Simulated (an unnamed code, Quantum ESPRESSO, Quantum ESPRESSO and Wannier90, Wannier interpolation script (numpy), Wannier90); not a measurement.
## 2H NiF2 monolayer: intrinsic Hall effects

Aim: the intrinsic anomalous Hall and Nernst conductivities of 2H NiF2 monolayer, and how far they are converged.

Program: Quantum ESPRESSO and Wannier90. Level of theory: PBE, plane waves, spinors with spin–orbit coupling; Wannier interpolation. Results are calculated unless marked as measured.

Report form: the programs' logs are mostly left out.

## Step 1: The starting structure

The cell holds 3 atoms: 1 Ni and 2 F. Its edges and angles: a = 2.306 Å, b = 2.306 Å, c = 15.340 Å, α = 90.0°, β = 90.0°, γ = 120.0°. own sheet built from covalent radii, 13 A of vacuum; start for a relaxation. Vacuum lies along c.

 

## Step 2: Coarse relaxation

The built sheet is only a guess, so atoms and in-plane cell are relaxed first, cheaply: no spin–orbit coupling and a coarse mesh. The height of the cell is held.

input.yaml reads:

```yaml
crystal:
  lattice:
    - [2.30594, 0.0, 0.0]
    - [-1.15297, 1.997003, 0.0]
    - [0.0, 0.0, 15.34]
  atoms:
    - { symbol: Ni, position: [0.0, 0.0, 0.5], spin: 2.0 }
    - { symbol: F, position: [0.33333333, 0.66666667, 0.57641072] }
    - { symbol: F, position: [0.33333333, 0.66666667, 0.42358928] }
magnetization:
  spin_polarized: true
kpoints:
  mp_grid: { grid: [8, 8, 1] }
scf:
  occupations: { method: fermi_dirac, width: 0.05 }
  max_iter: 100
hamiltonian:
  xc: pbe
relax:
  adjacent_minimum: "off"
  f_tol: 0.05
  max_steps: 40
  cell: { fix: [c, alpha, beta] }
```

Launch:

```sh
$ dft run input.yaml --threads 4 --pin off --max-ram 10240MiB --backend cpu --events-out ev --progress --plain --runs-dir out
```

Run time: 26 s. Hardware: 4 threads of Arm Neoverse V1, shared host; peak memory 0.43 GiB; 79 s of CPU time.

Step by step:

```csv
step,energy less that of the first step (eV),largest force component (eV/Å),pressure (GPa),volume (Å³)
1,0.0000,7.9747,50.38,70.64
2,-2.3900,4.2150,27.17,77.69
3,-3.6592,1.5673,11.15,85.08
4,-4.0292,0.3461,1.11,92.59
5,-4.0382,0.0910,-0.58,93.74
6,-4.0390,0.0064,-0.72,93.63
7*,-4.4476,0.0456,4.86,93.63
8,-4.6860,0.0908,1.89,101.94
9,-4.7228,0.0752,-0.13,109.31
10,-4.7266,0.0008,-0.04,108.58
11*,-4.8008,0.0043,0.69,108.58
12,-4.8064,0.0121,0.27,110.69
13,-4.8057,0.0089,0.01,111.79
14*,-4.8119,0.0093,0.03,111.79
15,-4.8117,0.0015,0.00,112.02
16*,-4.8119,0.0015,0.01,112.02
```

Relaxation steps marked * repeat the geometry before them on a plane-wave basis chosen anew for their cell, so energy and pressure can jump there.

Forces are held to the 12 operations that the run works with; a distortion that breaks them can't arise in this run.

```csv
cell as run,before,after,change
a (Å),2.306,2.904,+25.9 %
b (Å),2.306,2.904,+25.9 %
```

The atoms that moved most (Å, along periodic axes as changes of fractional coordinates times the final cell, across vacuum about the mean position):

```csv
atom,dx,dy,dz,length
F3,0.000,0.000,-0.046,0.046
F2,0.000,0.000,0.046,0.046
```

Final coordinates:

```
Ni F
1.0
     2.90384    0.00000    0.00000
    -1.45192    2.51480    0.00000
     0.00000    0.00000   15.34000
Ni F
1 2
Direct
  0.00000 0.00000 0.50000
  0.33333 0.66667 0.57944
  0.33333 0.66667 0.42056
```

## Step 3: Relaxation

A finer mesh and a tighter force limit finish the relaxation; a new start also renews the basis for the changed cell.

input.yaml, the sections that differ from step 2:

```yaml
crystal:
  lattice:
    - [2.9038374479, 0.0, 0.0]
    - [-1.4519187239, 2.5147969983, 0.0]
    - [0.0, 0.0, 15.34]
  atoms:
    - { symbol: Ni, position: [0.0, 0.0, 0.5], spin: 2.0 }
    - { symbol: F, position: [0.3333333333, 0.6666666667, 0.5794388305] }
    - { symbol: F, position: [0.3333333333, 0.6666666667, 0.4205611695] }
kpoints:
  mp_grid: { grid: [9, 9, 1] }
relax:
  adjacent_minimum: "off"
  f_tol: 0.01
  max_steps: 60
  cell: { fix: [c, alpha, beta] }
# magnetization, scf, hamiltonian: as in step 2
```

Run time: 4.6 s. Hardware: 4 threads; peak memory 0.43 GiB.

Little changed from the start: no atom moved by 0.005 Å and no cell edge by 0.1 %.

The relaxations use PAW potentials, the runs below norm-conserving ones.

## Step 4: The state with spin–orbit coupling

Without spin–orbit coupling the anomalous Hall conductivity of a collinear magnet vanishes, so the run uses two-component states. It also sets the energy scale for the windows of the Wannier step. With the coupling on, the direction of the moments lowers the symmetry and decides which components may be finite.

Starting order: parallel moments, majority spin along (0.00, 0.00, 1.00).

scf.in reads:

```
&control
  calculation = 'scf', prefix = 'w', outdir = './tmp', pseudo_dir = './pseudo'
/
&system
  ibrav = 0, nat = 3, ntyp = 2
  ecutwfc = 100
  occupations = 'smearing', smearing = 'fd', degauss = 0.003675
  nbnd = 39
  noncolin = .true., lspinorb = .true.
  starting_magnetization(1) = 0.167, angle1(1) = 0.0000, angle2(1) = 0.0000
/
&electrons
  conv_thr = 1e-09, mixing_beta = 0.4, mixing_mode = 'local-TF', electron_maxstep = 100
/
CELL_PARAMETERS angstrom
 2.90383745 -0.00000000 0.00000000
 -1.45191872 2.51479700 0.00000000
 0.00000000 0.00000000 15.34000000
ATOMIC_SPECIES
 Ni 1.0 Ni.upf
 F 1.0 F.upf
ATOMIC_POSITIONS crystal
 Ni 0.00000000 -0.00000000 0.50000000
 F 0.33333333 0.66666667 0.57943883
 F 0.33333333 0.66666667 0.42056117
K_POINTS automatic
 8 8 1 0 0 0
```

Launch:

```sh
$ OMP_NUM_THREADS=1 mpirun -n 4 pw.x -nk 4 -in scf.in > scf.out
```

Numbers from this step:

```
Fermi energy           : -3.116 eV
magnetization          : 0, 0, 1.99 μB
absolute magnetization : 2.05 μB
```

Spin moment in the sphere by atom:

| atom | x (μB) | y (μB) | z (μB) | size |
| --- | --- | --- | --- | --- |
| Ni1 | 0.00 | 0.00 | 1.62 | 1.62 |
| F2 | 0.00 | 0.00 | 0.16 | 0.16 |
| F3 | 0.00 | 0.00 | 0.16 | 0.16 |

The run ends ferromagnetic, in the typed pattern.

## Step 5: Reference path

A path that lies mostly off the mesh serves as the test of the interpolation.

bands.in reads:

```
&control
  calculation = 'bands', prefix = 'w', outdir = './tmp', pseudo_dir = './pseudo', verbosity = 'low'
/
&system
  ibrav = 0, nat = 3, ntyp = 2
  ecutwfc = 100
  occupations = 'smearing', smearing = 'fd', degauss = 0.003675
  nbnd = 39
  noncolin = .true., lspinorb = .true.
  starting_magnetization(1) = 0.167, angle1(1) = 0.0000, angle2(1) = 0.0000
/
&electrons
  conv_thr = 1e-09, mixing_beta = 0.4, mixing_mode = 'local-TF', electron_maxstep = 100, diago_full_acc = .true.
/
CELL_PARAMETERS angstrom
 2.90383745 -0.00000000 0.00000000
 -1.45191872 2.51479700 0.00000000
 0.00000000 0.00000000 15.34000000
ATOMIC_SPECIES
 Ni 1.0 Ni.upf
 F 1.0 F.upf
ATOMIC_POSITIONS crystal
 Ni 0.00000000 -0.00000000 0.50000000
 F 0.33333333 0.66666667 0.57943883
 F 0.33333333 0.66666667 0.42056117
K_POINTS crystal_b
4
 0.00000000 0.00000000 0.00000000 10
 0.50000000 -0.00000000 0.00000000 10
 0.33333333 0.33333333 0.00000000 10
 0.00000000 0.00000000 0.00000000 10
```

Launch:

```sh
$ OMP_NUM_THREADS=1 mpirun -n 4 pw.x -nk 4 -in bands.in > bands.out
```

## Step 6: States on the Wannier mesh

This interface needs every point of a uniform mesh, without symmetry, and many empty states for the outer window.

nscf.in reads:

```
&control
  calculation = 'nscf', prefix = 'w', outdir = './tmp', pseudo_dir = './pseudo', verbosity = 'low'
/
&system
  ibrav = 0, nat = 3, ntyp = 2
  ecutwfc = 100
  occupations = 'smearing', smearing = 'fd', degauss = 0.003675
  nbnd = 102
  noncolin = .true., lspinorb = .true.
  starting_magnetization(1) = 0.167, angle1(1) = 0.0000, angle2(1) = 0.0000
  nosym = .true., noinv = .true.
/
&electrons
  conv_thr = 1e-09, mixing_beta = 0.4, mixing_mode = 'local-TF', electron_maxstep = 100, diago_full_acc = .true.
/
CELL_PARAMETERS angstrom
 2.90383745 -0.00000000 0.00000000
 -1.45191872 2.51479700 0.00000000
 0.00000000 0.00000000 15.34000000
ATOMIC_SPECIES
 Ni 1.0 Ni.upf
 F 1.0 F.upf
ATOMIC_POSITIONS crystal
 Ni 0.00000000 -0.00000000 0.50000000
 F 0.33333333 0.66666667 0.57943883
 F 0.33333333 0.66666667 0.42056117
K_POINTS crystal
25
 0.0000000000 0.0000000000 0.0000000000 0.04000000
 0.0000000000 0.2000000000 0.0000000000 0.04000000
 0.0000000000 0.4000000000 0.0000000000 0.04000000
 ... (the rest of the uniform mesh)
```

Launch:

```sh
$ OMP_NUM_THREADS=1 mpirun -n 4 pw.x -nk 4 -in nscf.in > nscf.out
```

## Step 7: The interface to Wannier90

Overlaps between neighbouring points give spreads and the position operator; the spin matrices serve the spin current.

pw2wan.in reads:

```
&inputpp
  outdir = './tmp', prefix = 'w', seedname = 'w'
  write_mmn = .true., write_amn = .true., write_spn = .true., spn_formatted = .true.
/
```

Launch:

```sh
$ OMP_NUM_THREADS=1 mpirun -n 4 pw2wannier90.x -in pw2wan.in > pw2wannier90.out
```

## Step 8: Wannier90

The subspace is chosen for smoothness across the zone with the frozen states kept; with no localisation steps the functions are the projections of the trial orbitals on that subspace.

w.win reads:

```
num_wann = 28
num_bands = 94
exclude_bands = 1-8
dis_win_max = 25.91
dis_froz_max = -0.61
dis_num_iter = 40
dis_conv_tol = 1e-7
dis_mix_ratio = 0.8
num_iter = 0
conv_tol = 1e-6
conv_window = 4
num_print_cycles = 50
guiding_centres = true
spinors = true
spn_formatted = true
write_u_matrices = true
begin projections
f=0.000000,-0.000000,0.500000:s;d
f=0.333333,0.666667,0.579439:s;p
f=0.333333,0.666667,0.420561:s;p
end projections
begin unit_cell_cart
ang
 2.90383745 -0.00000000 0.00000000
 -1.45191872 2.51479700 0.00000000
 0.00000000 0.00000000 15.34000000
end unit_cell_cart
begin atoms_frac
Ni 0.00000000 -0.00000000 0.50000000
F 0.33333333 0.66666667 0.57943883
F 0.33333333 0.66666667 0.42056117
end atoms_frac
mp_grid = 5 5 1
begin kpoints
 0.0000000000 0.0000000000 0.0000000000
 0.0000000000 0.2000000000 0.0000000000
 0.0000000000 0.4000000000 0.0000000000
 ... (the rest of the uniform mesh)
end kpoints
```

Launch:

```sh
$ OMP_NUM_THREADS=1 mpirun -n 4 wannier90.x w > wannier90.out
```

Wannier90's subspace iteration was stopped at its cap, which is common practice; the check of the interpolation is the first test of the model.

Numbers from this step:

```yaml
gauge_invariant_spread: 12.24 Å²
diagonal_spread: 0.003435 Å²
off_diagonal_spread: 3.753 Å²
total_spread: 16.00 Å²
```

## Step 9: Check of the interpolation

Before any sum the model is held against the path.

w.win reads:

```
(the same file with)
geninterp = true
```

Launch:

```sh
$ OMP_NUM_THREADS=1 postw90.x w > geninterp.out
```

Wannier model against the run's bands. The electronic bands at the labelled points (eV, zero at the Fermi level; # counts the bands kept):

| point | #16 | #17 | #18 | #19 | #20 | #21 | #22 | #23 |
| --- | --- | --- | --- | --- | --- | --- | --- | --- |
| Γ | -1.40 | -1.27 | -0.33 | -0.19 | 0.05 | 0.14 | 2.37 | 3.82 |
| halfway | -1.54 | -1.40 | -0.41 | -0.25 | 0.07 | 0.39 | 5.92 | 6.39 |
| M | -1.65 | -1.57 | -0.62 | -0.28 | 0.29 | 0.62 | 8.35 | 8.84 |
| halfway | -1.60 | -1.42 | -0.94 | 0.01 | 0.22 | 0.71 | 8.61 | 9.11 |
| K | -1.39 | -1.29 | -1.28 | 0.14 | 0.21 | 0.76 | 8.97 | 9.42 |
| halfway | -1.55 | -1.47 | -0.53 | -0.16 | 0.03 | 0.52 | 6.56 | 7.01 |
| Γ | -1.40 | -1.27 | -0.33 | -0.19 | 0.05 | 0.14 | 2.37 | 3.82 |

The same for DFT:

```
point    #16    #17    #18    #19   #20   #21   #22   #23
    Γ  -1.40  -1.27  -0.33  -0.19  0.05  0.14  2.37  2.60
    M  -1.66  -1.57  -0.62  -0.27  0.29  0.62  7.16  7.37
    K  -1.39  -1.29  -1.29   0.14  0.21  0.76  7.89  8.11
    Γ  -1.40  -1.27  -0.33  -0.19  0.05  0.14  2.37  2.60
```

This step gave:

| Property | Result |
| --- | --- |
| miss along the path near the Fermi energy, r.m.s. | 0.0016 eV |
| miss along the path near the Fermi energy, largest | 0.0053 eV |

## Step 10: Hall conductivity by postw90

postw90 sums the same curvature point by point at zero temperature, here on a coarse mesh as a check of size and sign.

w.win reads:

```
(the same file with)
berry = true
berry_task = ahc
berry_kmesh = 60 60 1
berry_curv_adpt_kmesh = 5
berry_curv_adpt_kmesh_thresh = 200
fermi_energy_min = -4.1161
fermi_energy_max = -2.1161
fermi_energy_step = 0.1
```

Launch:

```sh
$ OMP_NUM_THREADS=1 mpirun -n 4 postw90.x w > ahc.out
```

T = 0 K, mesh [60, 60, 1]. Anomalous Hall conductivity, xy against shift of the Fermi energy, zero at the Fermi energy typed for the model:

```csv
shift of the Fermi energy (eV),"anomalous Hall conductivity, xy (e²/h)"
-1.000,-0.15
-0.900,-0.092
-0.800,-0.054
-0.700,-0.026
-0.600,-0.015
-0.500,-0.048
-0.400,-0.27
-0.300,-0.374
-0.200,0.03
-0.100,0.056
0.000,0.034
0.100,0.902
0.200,0.47
0.300,0.18
0.400,0.065
0.500,0.012
0.600,-0.007
0.700,0.01
0.800,0
0.900,0
1.000,0
```

The scan is centred on the Fermi energy typed for the model. At zero temperature and on this coarse mesh it is a rough check: at zero shift it gives 0.034 against 0.056 from the script's dense sum, whose Fermi energy is moved by +24 meV.

(Continued in part 2 of 2.)

[Logs and program files are shortened in this print: banners, set-up blocks, solver, clock and traceback lines can be left out without a mark of their own.]

[Logs are printed without paths, hosts, clocks, repeated set-up lines and the standing remarks that a program may print on its own settings, such as how far it seeks lower states.]

[Hosts, paths, dates, database ids (printed as entryN), source tags and the programs' standing remarks are cut or masked in the printed files.]

[Where a cell is said to come from a database of computed structures, the database is the Materials Project.]

[Lattice constants of own cells that a recipe calls measured were typed without a cited source.]

[This study's Quantum ESPRESSO runs used version 7.5.]
